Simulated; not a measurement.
# 1 ML Mn on Nb(110), 2 substrate layers: parallel and opposed starts

Wanted: the moments of 1 ML Mn on Nb(110), 2 substrate layers and the energy of each order that was tried.

Calculated with an electronic-structure code; PBEsol; plane-wave spin-polarised DFT, collinear, PAW, self-consistent single point; PAW set soft_1.

## 1. Set-up

The cell holds 3 atoms: 2 Nb and 1 Mn. Its edges and angles: a = 2.882 Å, b = 2.882 Å, c = 18.493 Å, α = 90.0°, β = 90.0°, γ = 109.5°. pseudomorphic film on a typed substrate lattice, hard-sphere layer spacings, unrelaxed, 14 A of vacuum. Vacuum lies along c.

Coordinates:

```cif
data_structure
_symmetry_space_group_name_H-M 'P 1'
_symmetry_Int_Tables_number 1
_cell_length_a 2.8820
_cell_length_b 2.8820
_cell_length_c 18.4935
_cell_angle_alpha 90.000
_cell_angle_beta 90.000
_cell_angle_gamma 109.471
_cell_volume 144.83
loop_
_atom_site_label
_atom_site_type_symbol
_atom_site_fract_x
_atom_site_fract_y
_atom_site_fract_z
_atom_site_occupancy
Nb1 Nb 0.00000 0.00000 0.37851 1
Nb2 Nb 0.50000 0.50000 0.50575 1
Mn3 Mn 0.00000 0.00000 0.62149 1
```

## 2. Order 1, typed as ferro +

The first start has every moment pointing the same way.

input.yaml reads:

```yaml
crystal:
  lattice:
    - [1.66395, -2.353181, 0.0]
    - [1.66395, 2.353181, 0.0]
    - [0.0, 0.0, 18.493488]
  atoms:
    - { symbol: Nb, position: [0.0, 0.0, 0.378512] }
    - { symbol: Nb, position: [0.5, 0.5, 0.505755] }
    - { symbol: Mn, position: [0.0, 0.0, 0.621488], spin: 3.5 }
magnetization:
  spin_polarized: true
kpoints:
  mp_grid: { grid: [14, 14, 1] }
hamiltonian:
  xc: pbesol
  pseudopotentials: { kind: paw, paw: { folder: soft_1 }, xc_functional: pbe }
scf:
  occupations: { method: fermi_dirac, width: 0.1 }
  lower_state_search: "off"
checkpoint:
  write: ground.run
  compress: false
  write_wavefunctions: false
  write_every: 100000
```

Command:

```
$ dft run input.yaml --threads 4 --pin off --max-ram 8192MiB --backend cpu --events-out ev --progress --plain --runs-dir out
```

Numbers of over 12 decimals in the logs are rounded to 6 here.

Log:

```text
Engine: dft, x86_64-unknown-linux-gnu
Pseudopotentials: kind: paw
Pseudopotential: Nb, paw, valence charge 13, recommended cutoff 420 eV (normal), soft_1/Nb.paw
Pseudopotential: Mn, paw, valence charge 15, recommended cutoff 420 eV (normal), soft_1/Mn.paw
Functional definition: PBEsol
  exchange = pbesol_x
  correlation = pbesol_c
Crystal: 3 atoms, lattice volume = 144.825 Å³
Basis set: ecut = 420 eV, 2827 PW (Γ)
Bands: 27, of which v1, the nominal top of the filled ones, is band 21 counted from 1 (20 counted from 0)
Symmetry: 4 space group operations
Space group: Cmm2 (ITA 35), of the structure as read, at distance tolerance 5.3e-5 Å
Magnetic group: BNS 35.165 (UNI 263), of the structure as read, at distance tolerance 5.3e-5 Å
k-points: 57 of 196
Non-local potential: Nb, projectors of the file, l = 0: 3, l = 1: 2, l = 2: 2, l = 3: 1
Non-local potential: Mn, projectors of the file, l = 0: 3, l = 1: 2, l = 2: 3, l = 3: 1
PAW form: soft (Blöchl's): semilocal exchange-correlation on the pseudo side does not see the compensation charge
PAW frozen core: Nb, regenerated for the run's functional, and the local potential with it (the file was generated under x = pbe(κ = 0.804, μ = 0.219515), c = pbe(β = 0.066725))
PAW frozen core: Mn, regenerated for the run's functional, and the local potential with it (the file was generated under x = pbe(κ = 0.804, μ = 0.219515), c = pbe(β = 0.066725))
PAW one-centre angular grid: Nb, 590 points (default); XC on 64 Gauss nodes
PAW one-centre angular grid: Mn, 590 points (default); XC on 64 Gauss nodes
Initial density: superposition of atomic densities (neutral atoms: chi_scale 0, normalization atom)
Starting moments: Σ|m| = 3.5 μB on 1 of 3 sites
Initial wavefunctions: pseudopotential atomic-orbital guess
Functional: x = pbesol(κ = 0.804, μ = 0.123457), c = pbesol(β = 0.046)
SCF iter   1: F=—  HF=-12859.933696 eV  |F-HF|=—  |Δ(HF+E_count)|=         —  Δρ=5.68e-2 (↑3.57e-2 ↓5.68e-2)  dr2=6.02e1  dr2_m=2.65e-1  M=2.633 μB ∫|m|=3.031 μB  β_m=0.30  ethr=3.10e-3  ⟨swp⟩=7.3  Hψ=14345  notcnv=0
preconditioner: auto → LDOS  [metal: Δε(μ)=0.004 eV  Ē_g=4.143 eV  σ=0.100 eV  W_gap=0.01  n_scr=12 (ndim 8)  ℏωp=12.7 eV  f_vac=0.531  D(μ)=4.23/eV (n_scr^D=12)]
spin=Collinear: LDOS preconditioning applied to the charge; magnetization (m = ρ↑ − ρ↓) channel mixes plain (no charge-response kernel on spin).
SCF iter   2: F=—  HF=-12857.809265 eV  |F-HF|=—  |Δ(HF+E_count)|=    2.12e0  Δρ=3.16e-2 (↑2.48e-2 ↓3.16e-2)  dr2=2.04e1  dr2_m=4.14e-2  M=2.916 μB ∫|m|=3.404 μB  β_m=0.30  ethr=3.10e-3  ⟨swp⟩=2.9  Hψ=5961  notcnv=0
SCF iter   3: F=—  HF=-12856.893576 eV  |F-HF|=—  |Δ(HF+E_count)|=   9.16e-1  Δρ=1.38e-2 (↑1.38e-2 ↓7.46e-3)  dr2=1.08e0  dr2_m=6.24e-2  M=3.312 μB ∫|m|=3.838 μB  β_m=0.30  ethr=3.10e-3  ⟨swp⟩=3.4  Hψ=6532  notcnv=0
SCF iter   4: F=—  HF=-12856.860977 eV  |F-HF|=—  |Δ(HF+E_count)|=   3.26e-2  Δρ=1.07e-2 (↑1.07e-2 ↓5.33e-3)  dr2=3.59e-1  dr2_m=4.97e-2  M=3.361 μB ∫|m|=3.915 μB  β_m=0.30  ethr=2.63e-3  ⟨swp⟩=1.4  Hψ=3973  notcnv=0
SCF iter   5: F=—  HF=-12856.855313 eV  |F-HF|=—  |Δ(HF+E_count)|=   5.66e-3  Δρ=7.06e-3 (↑7.06e-3 ↓5.54e-3)  dr2=2.36e-2  dr2_m=4.96e-2  M=3.447 μB ∫|m|=4.014 μB  β_m=0.30  ethr=8.75e-4  ⟨swp⟩=2.1  Hψ=3945  notcnv=0
Mixer restart at iter 5: flushing history
spin-set hold released at iteration 5 (the charge has settled, or the pull on large starting moments outlasts its swing): the magnetisation degrees of freedom join the quasi-Newton model from the next iteration; the mixer history was flushed
SCF iter   6: F=—  HF=-12856.867546 eV  |F-HF|=—  |Δ(HF+E_count)|=   1.22e-2  Δρ=5.54e-3 (↑5.54e-3 ↓5.25e-3)  dr2=1.11e-2  dr2_m=3.71e-2  M=3.489 μB ∫|m|=4.076 μB  β_m=0.65  ethr=5.76e-5  ⟨swp⟩=1.9  Hψ=3921  notcnv=0
SCF iter   7: F=—  HF=-12856.888004 eV  |F-HF|=—  |Δ(HF+E_count)|=   2.05e-2  Δρ=4.06e-3 (↑2.68e-3 ↓4.06e-3)  dr2=4.83e-2  dr2_m=1.46e-2  M=3.569 μB ∫|m|=4.194 μB  β_m=0.82  ethr=2.70e-5  ⟨swp⟩=2.0  Hψ=4131  notcnv=0
SCF iter   8: F=—  HF=-12856.897289 eV  |F-HF|=—  |Δ(HF+E_count)|=   9.29e-3  Δρ=9.47e-4 (↑8.16e-4 ↓9.47e-4)  dr2=1.87e-2  dr2_m=4.20e-5  M=3.645 μB ∫|m|=4.303 μB  β_m=0.69  ethr=2.70e-5  ⟨swp⟩=2.1  Hψ=4315  notcnv=0
SCF iter   9: F=—  HF=-12856.896234 eV  |F-HF|=—  |Δ(HF+E_count)|=   1.05e-3  Δρ=3.14e-4 (↑3.14e-4 ↓2.03e-4)  dr2=7.28e-4  dr2_m=5.74e-5  M=3.638 μB ∫|m|=4.292 μB  β_m=0.69  ethr=2.70e-5  ⟨swp⟩=2.2  Hψ=4215  notcnv=0
SCF iter  10: F=—  HF=-12856.896328 eV  |F-HF|=—  |Δ(HF+E_count)|=   9.35e-5  Δρ=1.72e-4 (↑1.72e-4 ↓1.27e-4)  dr2=2.25e-4  dr2_m=8.32e-6  M=3.643 μB ∫|m|=4.299 μB  β_m=0.74  ethr=1.78e-6  ⟨swp⟩=2.2  Hψ=4497  notcnv=0
SCF iter  11: F=—  HF=-12856.896358 eV  |F-HF|=—  |Δ(HF+E_count)|=   3.04e-5  Δρ=8.35e-5 (↑8.35e-5 ↓7.63e-5)  dr2=4.00e-5  dr2_m=1.91e-6  M=3.644 μB ∫|m|=4.299 μB  β_m=0.74  ethr=5.49e-7  ⟨swp⟩=2.1  Hψ=4057  notcnv=0
SCF iter  12: F=—  HF=-12856.896367 eV  |F-HF|=—  |Δ(HF+E_count)|=   9.41e-6  Δρ=2.38e-5 (↑2.38e-5 ↓2.10e-5)  dr2=7.30e-6  dr2_m=3.85e-7  M=3.646 μB ∫|m|=4.301 μB  β_m=0.81  ethr=9.76e-8  ⟨swp⟩=2.2  Hψ=4456  notcnv=0
SCF iter  13: F=—  HF=-12856.896371 eV  |F-HF|=—  |Δ(HF+E_count)|=   3.34e-6  Δρ=1.14e-5 (↑8.44e-6 ↓1.14e-5)  dr2=1.48e-6  dr2_m=3.56e-8  M=3.647 μB ∫|m|=4.302 μB  β_m=0.76  ethr=1.78e-8  ⟨swp⟩=2.1  Hψ=4274  notcnv=0
SCF iter  14: F=—  HF=-12856.896371 eV  |F-HF|=—  |Δ(HF+E_count)|=   2.84e-7  Δρ=3.83e-6 (↑3.28e-6 ↓3.83e-6)  dr2=1.10e-7  dr2_m=1.17e-8  M=3.647 μB ∫|m|=4.302 μB  β_m=0.79  ethr=3.62e-9  ⟨swp⟩=2.2  Hψ=4382  notcnv=0
iter 15 met the thresholds in force, and the SCF goes on: an eigenvalue changes by 0.79 meV, over its tolerance of 0.50 meV (output.eigenvalues, Limitations)
SCF iter  15: F=-12856.896371 eV  HF=-12856.896371 eV  |F-HF|=1.00e-8  |Δ(HF+E_count)|=   2.99e-8  Δρ=1.28e-6 (↑1.28e-6 ↓1.11e-6)  dr2=1.57e-8  dr2_m=1.35e-9  M=3.647 μB ∫|m|=4.302 μB  β_m=0.88  ethr=2.44e-10  ⟨swp⟩=2.1  Hψ=5722  notcnv=0
SCF iter  16: F=-12856.896371 eV  HF=-12856.896371 eV  |F-HF|=9.28e-11  |Δ(HF+E_count)|=   4.23e-9  Δρ=4.85e-7 (↑4.85e-7 ↓4.65e-7)  dr2=1.18e-9  dr2_m=1.43e-10  M=3.647 μB ∫|m|=4.302 μB  ethr=3.82e-11  ⟨swp⟩=1.0  Hψ=8304  notcnv=0
SCF 1 converged in 16 iterations: F = -12856.896371 eV  dr2 = 1.18e-9
  greatest PAW one-centre occupation: 1.000 electrons in one spin orbital (limit 2), on the Mn atom at site 2 (counted from 0), in its partial waves of l = 0
SCF converged after 16 iterations
an eigenvalue changed by more than its tolerance at an iteration that met the thresholds in force, so the SCF went on 1 time: the last check found none over its tolerance
Magnetization: 3.6474 μB (22.3237 up, 18.6763 down)
Absolute magnetization: 4.3036 μB (∫|ρ↑−ρ↓|, with the PAW one-centre terms)
Spin contamination: 0.3973 ħ² per cell (⟨S²⟩ above its minimum at these occupations)
Per-site moments (μB) at R_I (Å): [(0.048319, 1.188839), (-0.192376, 1.118297), (3.570458, 1.118297)]
Free energy (F): -12856.896371 eV
Harris-Foulkes:  -12856.896371 eV  (|F-HF|=9.28e-11)
Internal energy: -12856.771933 eV  (E = F + TS)
E sigma→0 (E₀):  -12856.834152 eV
Entropy (-TS):   -0.124438 eV (-41.479 meV/atom)
Fermi energy:    3.376023 eV
--- Per-component energies (eV) ---
  E_band       = -922.938474
  E_kinetic    = 1053.446947
  E_local      = -28637.154077  (includes V_loc(G=0)·N_el)
  E_nonlocal   = 659.172006
  E_hartree    = 13561.432834
  E_xc         = -431.546662
  E_vxc        = -531.232580  (∫ρ·V_xc dr)
  E_paw        = -7352.994953  (= ΣΔE_a)
  E_vpaw       = -590.040773  (= ΣTr[D̂ρ^β])
  E_aug_tail   = 0.000174  (compensation charges beyond the density's cutoff)
  E_ewald      = 8290.324729
  E_core_change = 0.547070  (= ΣΔE_core)
  E_smearing   = -0.124438  (= −TS)
  E_closure    = -0.000000  (closes the sum)
  Σ components = -12856.896371   (vs F -12856.896371, Δ=0.00e0)
```

It took 20 s on 4 threads of Intel Xeon Platinum 8259CL at 2.50GHz (Skylake/Cascade Lake), shared host; peak memory 0.66 GiB.

Reading the cycles: dr2 is the Hartree energy of the density residual (eV), the measure of convergence; HF is the Harris–Foulkes estimate of the energy, which meets the free energy F at convergence.

Site moment by atom:

| atom | site moment (μB) |
| --- | --- |
| Nb1 | 0.05 |
| Nb2 | -0.19 |
| Mn3 | 3.57 |

The run ends ferromagnetic, with moments up to 3.57 μB.

## 3. Run 2 (antiferro q=(1/2,1/2,0) +−)

Wavevectors q are in fractions of the reciprocal vectors of the first cell as typed.

Now an order with opposed moments, at the same cutoff and smearing.

This order needs a doubled cell of 6 atoms.

input.yaml, the sections that differ from step 2:

```yaml
crystal:
  lattice:
    - [3.3279, -4.706362, 0.0]
    - [3.3279, 0.0, 0.0]
    - [0.0, 0.0, 18.493488]
  atoms:
    - { symbol: Nb, position: [0.0, 0.0, 0.378512] }
    - { symbol: Nb, position: [0.5, 0.0, 0.378512] }
    - { symbol: Nb, position: [0.0, 0.5, 0.505755] }
    - { symbol: Nb, position: [0.5, 0.5, 0.505755] }
    - { symbol: Mn, position: [0.0, 0.0, 0.621488], spin: 3.5 }
    - { symbol: Mn, position: [0.5, 0.0, 0.621488], spin: -3.5 }
kpoints:
  mp_grid: { grid: [7, 14, 1] }
# magnetization, hamiltonian, scf, checkpoint: as in step 2
```

Log:

```text
[...]
Crystal: 6 atoms, lattice volume = 289.651 Å³
Basis set: ecut = 420 eV, 5705 PW (Γ)
Bands: 54, of which v1, the nominal top of the filled ones, is band 41 counted from 1 (40 counted from 0)
Symmetry: 4 space group operations
[...]
k-points: 32 of 98
[...]
Starting moments: Σ|m| = 7 μB on 2 of 6 sites
Starting magnetic order: antiferromagnet; a translation exchanges its spin sublattices: spin-degenerate at every k-point
[...]
SCF iter   1: F=—  HF=-25719.676786 eV  |F-HF|=—  |Δ(HF+E_count)|=         —  Δρ=4.34e-2 (↑4.34e-2 ↓4.34e-2)  dr2=1.07e2  dr2_m=3.25e-1  M=0.000 μB ∫|m|=6.378 μB  β_m=0.30  ethr=3.10e-3  ⟨swp⟩=8.4  Hψ=7577  notcnv=0
[...]
SCF iter  13: F=-25714.044134 eV  HF=-25714.044134 eV  |F-HF|=5.54e-8  |Δ(HF+E_count)|=   1.32e-7  Δρ=2.21e-6 (↑2.21e-6 ↓2.21e-6)  dr2=8.19e-8  dr2_m=5.08e-9  M=0.000 μB ∫|m|=8.528 μB  ethr=1.22e-10  ⟨swp⟩=3.0  Hψ=3726  notcnv=0
SCF 1 converged in 13 iterations: F = -25714.044134 eV  dr2 = 8.19e-8
[...]
SCF converged after 13 iterations
Magnetization: 0.0000 μB (41.0000 up, 41.0000 down)
Absolute magnetization: 8.5299 μB (∫|ρ↑−ρ↓|, with the PAW one-centre terms)
[...]
Per-site moments (μB) at R_I (Å): [(-0.018612, 1.188839), (0.018612, 1.188839), (-0.275411, 1.118297), (0.275411, 1.118297), (3.573770, 1.118297), (-3.573770, 1.118297)]
Free energy (F): -25714.044134 eV
[...]
Internal energy: -25713.794514 eV  (E = F + TS)
E sigma→0 (E₀):  -25713.919324 eV
Entropy (-TS):   -0.249621 eV (-41.603 meV/atom)
Fermi energy:    3.196423 eV
[...]
```

Wall time 17 s (4 threads); peak memory 1 GiB.

Site moment by atom:

| atom | site moment (μB) |
| --- | --- |
| Nb1 | -0.02 |
| Nb2 | 0.02 |
| Nb3 | -0.28 |
| Nb4 | 0.28 |
| Mn5 | 3.57 |
| Mn6 | -3.57 |

The run ends antiferromagnetic, with moments up to 3.57 μB, 41.9 meV an atom below the first run in free energy.

## 4. Run 3 (antiferro q=(0,1/2,0) +−)

A self-consistent run from these starting moments shows which magnetic state they lead to.

The cell is doubled to 6 atoms to hold this order.

This run holds the same structure in another cell (a 5.764 → 2.882 Å, b 3.328 → 5.764 Å, γ 54.7 → 109.5°).

input.yaml, the sections that differ from step 3:

```yaml
crystal:
  lattice:
    - [1.66395, -2.353181, 0.0]
    - [3.3279, 4.706362, 0.0]
    - [0.0, 0.0, 18.493488]
  atoms:
    - { symbol: Nb, position: [0.0, 0.0, 0.378512] }
    - { symbol: Nb, position: [0.0, 0.5, 0.378512] }
    - { symbol: Nb, position: [0.5, 0.25, 0.505755] }
    - { symbol: Nb, position: [0.5, 0.75, 0.505755] }
    - { symbol: Mn, position: [0.0, 0.0, 0.621488], spin: 3.5 }
    - { symbol: Mn, position: [0.0, 0.5, 0.621488], spin: -3.5 }
kpoints:
  mp_grid: { grid: [14, 7, 1] }
# magnetization, hamiltonian, scf, checkpoint: as in step 3
```

Log:

```text
[...]
Crystal: 6 atoms, lattice volume = 289.651 Å³
Basis set: ecut = 420 eV, 5661 PW (Γ)
Bands: 54, of which v1, the nominal top of the filled ones, is band 41 counted from 1 (40 counted from 0)
Symmetry: 2 space group operations
[...]
k-points: 50 of 98
[...]
Starting moments: Σ|m| = 7 μB on 2 of 6 sites
[...]
Per-site moments (μB) at R_I (Å): [(-0.015682, 1.188839), (0.015682, 1.188839), (-1.28959411121936e-16, 1.118297), (1.68949974398612e-17, 1.118297), (3.586192, 1.118297), (-3.586192, 1.118297)]
Free energy (F): -25713.825168 eV
[...]
Internal energy: -25713.562544 eV  (E = F + TS)
E sigma→0 (E₀):  -25713.693856 eV
Entropy (-TS):   -0.262624 eV (-43.771 meV/atom)
Fermi energy:    3.253924 eV
[...]
[key lines of the parts left out:]
SCF converged after 13 iterations
Magnetization: 0.0000 μB (41.0000 up, 41.0000 down)
```

It took 24 s on 4 threads; peak memory 1.2 GiB.

Site moment by atom:

| atom | site moment (μB) |
| --- | --- |
| Nb1 | -0.02 |
| Nb2 | 0.02 |
| Nb3 | 0.00 |
| Nb4 | 0.00 |
| Mn5 | 3.59 |
| Mn6 | -3.59 |

The run ends antiferromagnetic, with moments up to 3.59 μB, 5.40 meV an atom below the first run in free energy.

## 5. Ranking

Lowest of the starts tried; no proof of the ground state. Ranking, by row:

| typed order | final state | order kept | energy over the lowest (meV an atom) | energy (meV a magnetic atom) | largest moment (μB) | net moment (μB a cell) | atoms |
| --- | --- | --- | --- | --- | --- | --- | --- |
| antiferro q=(1/2,1/2,0) +- | antiferromagnetic | yes | 0 | 0 | 3.574 | 0 | 6 |
| antiferro q=(0,1/2,0) +- | antiferromagnetic | yes | 36.49 | 109.5 | 3.586 | 0 | 6 |
| ferro + | ferromagnetic | yes | 41.9 | 125.7 | 3.57 | 3.647 | 3 |

## 6. Check by the couplings

Couplings from a run on the lowest state (constrained moments), for some of the shells:

| pair | distance (Å) | mean J (meV) | range within the shell (meV) |
| --- | --- | --- | --- |
| Mn–Mn | 2.88 | -7.82 | 0 |
| Mn–Mn | 3.33 | 11.2 | 0 |
| Mn–Mn | 4.71 | 1.53 | 0 |
| Mn–Mn | 5.52 | -4.09 | 0 |
| Mn–Mn | 5.76 | 1.90 | 0 |
| Mn–Mn | 6.66 | -3.62 | 0 |
| Mn–Mn | 7.25 | -0.552 | 0 |

With E = −Σ J e·e over ordered pairs, summed pair by pair out to 8.15 Å, the orders cost (meV a magnetic atom):

| typed order | self-consistent | from the couplings |
| --- | --- | --- |
| antiferro q=(1/2,1/2,0) +- | 0.0 | 0.0 |
| antiferro q=(0,1/2,0) +- | 109.5 | 104.3 |
| ferro + | 125.7 | 99.7 |

## 7. Outcome

* lowest state found: antiferromagnetic (typed antiferro q=(1/2,1/2,0) +−)
* largest site moment in that state: 3.57 μB
* net moment a cell in that state: 0 μB
* next state: antiferromagnetic, 109 meV a magnetic atom higher

In words: Of the runs that finished, the antiferromagnetic state from the start «antiferro q=(1/2,1/2,0) +−» lies lowest, with moments up to 3.57 μB, 109 meV a magnetic atom below the next, another antiferromagnetic state. The moments on Mn change by no more than 1 % between the orders, so they keep their size. The couplings rank the orders otherwise than the self-consistent runs; why was not tested.

Caveats: Only free energies at a smearing of 0.1 eV are compared; with states at the Fermi level the differences shift at zero width. Only the starts of this study were tried; further patterns, canted and longer-period orders are not in the ranking. The program's own search for lower states was off in the run that this rests on.

[Logs and program files are shortened in this print: banners, set-up blocks, solver, clock and traceback lines can be left out without a mark of their own.]

[Logs are printed without paths, hosts, clocks, repeated set-up lines and the standing remarks that a program may print on its own settings, such as how far it seeks lower states.]

[Hosts, paths, dates, database ids (printed as entryN), source tags and the programs' standing remarks are cut or masked in the printed files.]

[Where a cell is said to come from a database of computed structures, the database is the Materials Project.]
